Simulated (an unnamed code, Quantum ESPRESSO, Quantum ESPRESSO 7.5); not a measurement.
**STM maps of Ta2CS2 MXene, 1 layer**

What would a tunnelling microscope show on Ta2CS2 MXene, 1 layer at either bias?

Main program and level: Quantum ESPRESSO 7.5; plane-wave DFT, LDA, GBRV ultrasoft pseudopotentials (geometry and cross-check by the unnamed code with PAW datasets; geometry under PBE).

## Step 1: Starting point

The cell holds 5 atoms: 2 S, 2 Ta and 1 C. Cell: a = 3.226 Å, b = 3.226 Å, c = 22.116 Å, α = 90.0°, β = 90.0°, γ = 120.0°. It derives from Ta2CS2. Vacuum lies along c.

## Step 2: Geometry from the unnamed code

A relaxation in the unnamed code fixes the structure of this slab for the runs on it.

The input, input.yaml:

```yaml
crystal:
  lattice:
    - [3.22608, 0.0, 0.0]
    - [-1.61304, 2.7938672346, 0.0]
    - [0.0, 0.0, 22.1163980758]
  atoms:
    - { symbol: S, position: [0.3333333333, 0.6666666667, 0.3617225541] }
    - { symbol: Ta, position: [0.6666666667, 0.3333333333, 0.4424442799] }
    - { symbol: C, position: [0.0, 0.0, 0.5] }
    - { symbol: Ta, position: [0.3333333333, 0.6666666667, 0.5575557201] }
    - { symbol: S, position: [0.6666666667, 0.3333333333, 0.6382774459] }
kpoints:
  mp_grid: { grid: [12, 12, 1] }
hamiltonian:
  xc: pbe
scf:
  occupations: { method: fermi_dirac, width: 0.05 }
  convergence: { dr2_threshold: 1.0e-08 }
relax:
  f_tol: 0.02
output:
  write_potential: true
  write_density: true
  volumetric_format: npy
```

Launch:

```console
dft run input.yaml --threads 4 --pin off --max-ram 8192MiB --backend cpu --events-out ev --progress --plain --runs-dir out
```

Numbers of over 12 decimals in the logs are rounded to 6 here.

The log of the run:

```text
Engine: dft, aarch64-unknown-linux-gnu
Pseudopotentials: kind: paw
Pseudopotential: S, paw, valence charge 6, recommended cutoff 420 eV (normal), S.paw
Pseudopotential: Ta, paw, valence charge 13, recommended cutoff 420 eV (normal), Ta.paw
Pseudopotential: C, paw, valence charge 4, recommended cutoff 420 eV (normal), C.paw
Functional definition: PBE
  parameter kappa = 0.804
  parameter beta = 0.066725
  exchange = pbe_x(kappa = kappa, mu = beta*pi^2/3)
  correlation = pbe_c(beta = beta)
Crystal: 5 atoms, lattice volume = 199.340 Å³
Basis set: ecut = 420 eV, 3997 PW (Γ), exchange–correlation on 48×48×300 points (8 copies of the dense FFT grid, shifted against one another)
Bands: 26, of which v1, the nominal top of the filled ones, is band 21 counted from 1 (20 counted from 0)
Symmetry: 12 space group operations
Space group: P-3m1 (ITA 164), of the structure as read, at distance tolerance 5.8e-5 Å
k-points: 19 of 144
Non-local potential: S, projectors of the file, l = 0: 2, l = 1: 2, l = 2: 2
Non-local potential: Ta, projectors of the file, l = 0: 3, l = 1: 2, l = 2: 2, l = 3: 1
Non-local potential: C, projectors of the file, l = 0: 2, l = 1: 2, l = 2: 1
PAW form: soft (Blöchl's): semilocal exchange-correlation on the pseudo side does not see the compensation charge
PAW one-centre angular grid: S, 110 points (default); XC on 64 Gauss nodes
PAW one-centre angular grid: Ta, 590 points (default); XC on 64 Gauss nodes
PAW one-centre angular grid: C, 110 points (default); XC on 64 Gauss nodes
Initial density: superposition of atomic densities (neutral atoms: chi_scale 0, normalization atom), corrected by the library's trained network
Initial wavefunctions: pseudopotential atomic-orbital guess
Functional: x = pbe(κ = 0.804, μ = 0.219515), c = pbe(β = 0.066725)
SCF iter   1: F=—  HF=-21923.843173 eV  |F-HF|=—  |Δ(HF+E_count)|=         —  Δρ=2.43e-3  dr2=6.38e-2  ethr=1.77e-3  ⟨swp⟩=8.1  Hψ=2729  notcnv=0
preconditioner: auto → LDOS  [metal: Δε(μ)=0.068 eV  Ē_g=7.717 eV  σ=0.050 eV  W_gap=0.33  n_scr=14 (ndim 8)  ℏωp=13.4 eV  f_vac=0.571  D(μ)=2.02/eV (n_scr^D=8)  β→1.0]
SCF iter   2: F=—  HF=-21923.840012 eV  |F-HF|=—  |Δ(HF+E_count)|=   3.16e-3  Δρ=8.64e-4  dr2=4.33e-3  ethr=1.52e-4  ⟨swp⟩=2.8  Hψ=922  notcnv=0  defer=1
SCF iter   3: F=—  HF=-21923.839613 eV  |F-HF|=—  |Δ(HF+E_count)|=   3.98e-4  Δρ=2.68e-4  dr2=5.30e-4  ethr=1.03e-5  ⟨swp⟩=2.2  Hψ=748  notcnv=0  defer=1
SCF iter   4: F=—  HF=-21923.839558 eV  |F-HF|=—  |Δ(HF+E_count)|=   5.50e-5  Δρ=6.34e-5  dr2=1.27e-5  ethr=1.26e-6  ⟨swp⟩=2.2  Hψ=690  notcnv=0  defer=1
SCF iter   5: F=—  HF=-21923.839561 eV  |F-HF|=—  |Δ(HF+E_count)|=   2.93e-6  Δρ=1.73e-5  dr2=3.46e-7  ethr=3.02e-8  ⟨swp⟩=2.5  Hψ=954  notcnv=0  defer=1
SCF iter   6: F=—  HF=-21923.839463 eV  |F-HF|=—  |Δ(HF+E_count)|=   9.78e-5  Δρ=4.58e-6  dr2=3.33e-8  ethr=8.24e-10  ⟨swp⟩=2.8  Hψ=1016  notcnv=0  defer=1
SCF iter   7: F=-21923.839463 eV  HF=-21923.839463 eV  |F-HF|=6.65e-9  |Δ(HF+E_count)|=   1.08e-8  Δρ=1.16e-6  dr2=1.37e-9  ethr=2.38e-11  ⟨swp⟩=10.8  Hψ=3788  notcnv=0
SCF 1 converged in 7 iterations: F = -21923.839463 eV  dr2 = 1.37e-9
  greatest PAW one-centre occupation: 0.999 electrons in one spin orbital (limit 2), on the Ta atom at site 3 (counted from 0), in its partial waves of l = 0
relax step   1: F+E_penalty+E_count = -21923.83946347 eV  Δ(F+E_penalty+E_count) = +0.000e0 eV  max|allowed force component| = 1.820e0 eV/Å  Δτ_max = 0.0000 Å  (7 SCF iters, accepted)
Initial density: handed on by an earlier stage of this run
Initial wavefunctions: those handed on with the density
iter 1 solved again at ethr=7.04e-4 eV; its pass at ethr=3.10e-3 eV (dr2=2.96e-1 eV) is discarded
SCF iter   1: F=—  HF=-21924.272751 eV  |F-HF|=—  |Δ(HF+E_count)|=         —  Δρ=8.00e-3  dr2=3.12e-1  ethr=7.04e-4  ⟨swp⟩=1.4  Hψ=2314  notcnv=0  defer=1
preconditioner: auto → LDOS  [metal: Δε(μ)=0.060 eV  Ē_g=8.079 eV  σ=0.050 eV  W_gap=0.29  n_scr=14 (ndim 8)  ℏωp=13.4 eV  f_vac=0.594  D(μ)=1.96/eV (n_scr^D=8)  β→1.0]
SCF iter   2: F=—  HF=-21924.243007 eV  |F-HF|=—  |Δ(HF+E_count)|=   2.97e-2  Δρ=3.26e-3  dr2=6.00e-2  ethr=7.04e-4  ⟨swp⟩=3.3  Hψ=887  notcnv=0  defer=1
SCF iter   3: F=—  HF=-21924.231018 eV  |F-HF|=—  |Δ(HF+E_count)|=   1.20e-2  Δρ=9.68e-4  dr2=5.25e-3  ethr=1.43e-4  ⟨swp⟩=2.6  Hψ=893  notcnv=0  defer=1
SCF iter   4: F=—  HF=-21924.229917 eV  |F-HF|=—  |Δ(HF+E_count)|=   1.10e-3  Δρ=1.61e-4  dr2=1.10e-4  ethr=1.25e-5  ⟨swp⟩=2.3  Hψ=759  notcnv=0  defer=1
SCF iter   5: F=—  HF=-21924.229920 eV  |F-HF|=—  |Δ(HF+E_count)|=   3.08e-6  Δρ=3.18e-5  dr2=3.61e-6  ethr=2.61e-7  ⟨swp⟩=2.9  Hψ=981  notcnv=0  defer=1
SCF iter   6: F=—  HF=-21924.229781 eV  |F-HF|=—  |Δ(HF+E_count)|=   1.39e-4  Δρ=8.19e-6  dr2=1.10e-7  ethr=8.59e-9  ⟨swp⟩=2.5  Hψ=946  notcnv=0  defer=1
SCF iter   7: F=-21924.229781 eV  HF=-21924.229781 eV  |F-HF|=1.61e-8  |Δ(HF+E_count)|=   1.05e-7  Δρ=1.70e-6  dr2=5.70e-9  ethr=2.38e-11  ⟨swp⟩=11.9  Hψ=4278  notcnv=0
SCF 2 converged in 7 iterations: F = -21924.229781 eV  dr2 = 5.70e-9
relax step   2: F+E_penalty+E_count = -21924.22978094 eV  Δ(F+E_penalty+E_count) = -3.903e-1 eV  max|allowed force component| = 2.404e-1 eV/Å  Δτ_max = 0.1949 Å  (7 SCF iters, accepted)
SCF iter   1: F=—  HF=-21924.233970 eV  |F-HF|=—  |Δ(HF+E_count)|=         —  Δρ=1.02e-3  dr2=5.20e-3  ethr=5.87e-5  ⟨swp⟩=2.9  Hψ=1176  notcnv=0  defer=2
preconditioner: auto → LDOS  [metal: Δε(μ)=0.057 eV  Ē_g=8.162 eV  σ=0.050 eV  W_gap=0.27  n_scr=14 (ndim 8)  ℏωp=13.4 eV  f_vac=0.593  D(μ)=1.97/eV (n_scr^D=8)  β→1.0]
SCF iter   2: F=—  HF=-21924.233301 eV  |F-HF|=—  |Δ(HF+E_count)|=   6.69e-4  Δρ=2.74e-4  dr2=2.19e-4  ethr=1.24e-5  ⟨swp⟩=2.0  Hψ=811  notcnv=0  defer=2
SCF iter   3: F=—  HF=-21924.233249 eV  |F-HF|=—  |Δ(HF+E_count)|=   5.19e-5  Δρ=8.30e-5  dr2=4.60e-5  ethr=5.21e-7  ⟨swp⟩=3.6  Hψ=1044  notcnv=0  defer=2
SCF iter   4: F=—  HF=-21924.233226 eV  |F-HF|=—  |Δ(HF+E_count)|=   2.22e-5  Δρ=2.20e-5  dr2=2.11e-6  ethr=1.09e-7  ⟨swp⟩=2.2  Hψ=710  notcnv=0  defer=2
SCF iter   5: F=—  HF=-21924.233135 eV  |F-HF|=—  |Δ(HF+E_count)|=   9.15e-5  Δρ=4.75e-6  dr2=8.62e-8  ethr=5.02e-9  ⟨swp⟩=2.1  Hψ=737  notcnv=0  defer=2
SCF iter   6: F=-21924.233135 eV  HF=-21924.233135 eV  |F-HF|=1.42e-8  |Δ(HF+E_count)|=   6.22e-8  Δρ=1.22e-6  dr2=2.99e-9  ethr=2.38e-11  ⟨swp⟩=11.7  Hψ=4148  notcnv=0
SCF 3 converged in 6 iterations: F = -21924.233135 eV  dr2 = 2.99e-9
relax step   3: F+E_penalty+E_count = -21924.23313497 eV  Δ(F+E_penalty+E_count) = -3.354e-3 eV  max|allowed force component| = 1.585e-2 eV/Å  Δτ_max = 0.0138 Å  (6 SCF iters, accepted)
NSCF: frozen V_eff on 19 k-points
the band table was solved once a step of the walk had ended and its energy, with any forces and stress, was formed, with the checks that follow a solve (2975 applications of the Hamiltonian). They found nothing against the state; the energy, forces and stress were not computed again (output.eigenvalues in the input reference)
WARN: The input density's exchange-correlation potential varies sharply where the density is thin. Do not read a vacuum level from v_tot or v_xc, or from such a field of the output density. On a cell that repeats whose density bears no net charge and no dipole along the vacuum's axis use v_es (v_loc + v_h of the components); under efield.dipole_correction with no amplitude use v_es + v_field, which holds any external [...]
SCF converged after 6 iterations
Free energy (F): -21924.233135 eV
Harris-Foulkes:  -21924.233135 eV  (|F-HF|=1.42e-8)
Internal energy: -21924.217943 eV  (E = F + TS)
E sigma→0 (E₀):  -21924.225539 eV
Entropy (-TS):   -0.015192 eV (-3.038 meV/atom)
Fermi energy:    2.011394 eV
--- Per-component energies (eV) ---
  E_band       = -764.747586
  E_kinetic    = 1038.159322
  E_local      = -34318.478512  (includes V_loc(G=0)·N_el)
  E_nonlocal   = 112.680872
  E_hartree    = 16646.202353
  E_xc         = -681.990837
  E_vxc        = -646.233238  (∫ρ·V_xc dr)
  E_paw        = -18093.367694  (= ΣΔE_a)
  E_vpaw       = -243.285809  (= ΣTr[D̂ρ^β])
  E_aug_tail   = 0.000297  (compensation charges beyond the density's cutoff)
  E_ewald      = 13372.576256
  E_smearing   = -0.015192  (= −TS)
  E_closure    = 0.000000  (closes the sum)
  Σ components = -21924.233135   (vs F -21924.233135, Δ=0.00e0)
--- Forces (eV/Å), atoms counted from 1 ---
  atom   1  S      0.00000000     0.00000000    -0.01584915
  atom   2  Ta     0.00000000    -0.00000000     0.01375863
  atom   3  C      0.00000000     0.00000000     0.00000000
  atom   4  Ta    -0.00000000     0.00000000    -0.01375863
  atom   5  S     -0.00000000     0.00000000     0.01584915
  max |Σ_I F_I| component: 9.25e-18 eV/Å
--- Band table (eV; the first three rows and the last of 19) ---
  k-point 0: bands = [... 17 lower, -0.1136, 1.3837, 1.3837, 1.6846, 1.8390, 1.8390, 3.8028, 3.8028, ... 1 higher]
  k-point 1: bands = [... 17 lower, 0.0343, 0.6322, 0.8807, 1.4423, 2.2481, 2.3224, 3.7708, 3.9868, ... 1 higher]
  k-point 2: bands = [... 17 lower, -0.1478, 0.0522, 0.4687, 0.9213, 2.5756, 2.7251, 3.8127, 4.4579, ... 1 higher]
  k-point 18: bands = [... 17 lower, -1.8862, -1.5529, -1.5529, 2.8950, 2.9892, 2.9892, 5.0182, 5.0624, ... 1 higher]
--- Relaxed structure (3 steps of the walk, 3 accepted, 0 SCFs on fresh bases) ---
  F+E_penalty+E_count = -21924.23313497 eV   max|allowed force component| = 1.585e-2 eV/Å
  atoms:
    - { symbol: S, position: [0.333333, 0.666667, 0.371156] }
    - { symbol: Ta, position: [0.666667, 0.333333, 0.445661] }
    - { symbol: C, position: [0, 0, 0.5] }
    - { symbol: Ta, position: [0.333333, 0.666667, 0.554339] }
    - { symbol: S, position: [0.666667, 0.333333, 0.628844] }
```

The job ended after 4.6 s (4 threads of Arm Neoverse V1, shared host; peak memory 0.55 GiB).

The steps of the relaxation:

| step | energy less that of the first step (eV) | largest force component (eV/Å) |
| --- | --- | --- |
| 1 | 0.0000 | 1.8197 |
| 2 | -0.3903 | 0.2404 |
| 3 | -0.3937 | 0.0158 |

The atoms that moved most (Å):

| atom | dx | dy | dz | length |
| --- | --- | --- | --- | --- |
| S1 | 0.000 | 0.000 | 0.209 | 0.209 |
| S5 | 0.000 | 0.000 | -0.209 | 0.209 |
| Ta2 | 0.000 | 0.000 | 0.071 | 0.071 |
| Ta4 | 0.000 | 0.000 | -0.071 | 0.071 |

The relaxed structure:

```xyz
5
Lattice="3.2261 0.0000 0.0000 -1.6130 2.7939 0.0000 0.0000 0.0000 22.1164" Properties=species:S:1:pos:R:3
S     0.0000    1.8626    8.2086
Ta    1.6130    0.9313    9.8564
C     0.0000    0.0000   11.0582
Ta    0.0000    1.8626   12.2600
S     1.6130    0.9313   13.9078
```

The relaxation lowers the energy by 79 meV an atom.

Numbers from this step:

* free energy: -21924.2331 eV
* energy at zero smearing: -21924.2255 eV
* smearing term TS: 0.01519 eV
* Fermi energy: 2.011 eV
* symmetry operations: 12

(Part 1 of 4 ends here.)

[Logs are printed without paths, hosts, clocks, repeated set-up lines and the standing remarks that a program may print on its own settings, such as how far it seeks lower states.]

[Hosts, paths, dates, database ids (printed as entryN), source tags and the programs' standing remarks are cut or masked in the printed files.]

[Maps of the electrostatic potential energy from the unnamed code leave out the sawtooth potential of an applied field or a dipole correction, so their vacuum need not be flat; planar profiles and work functions include it.]
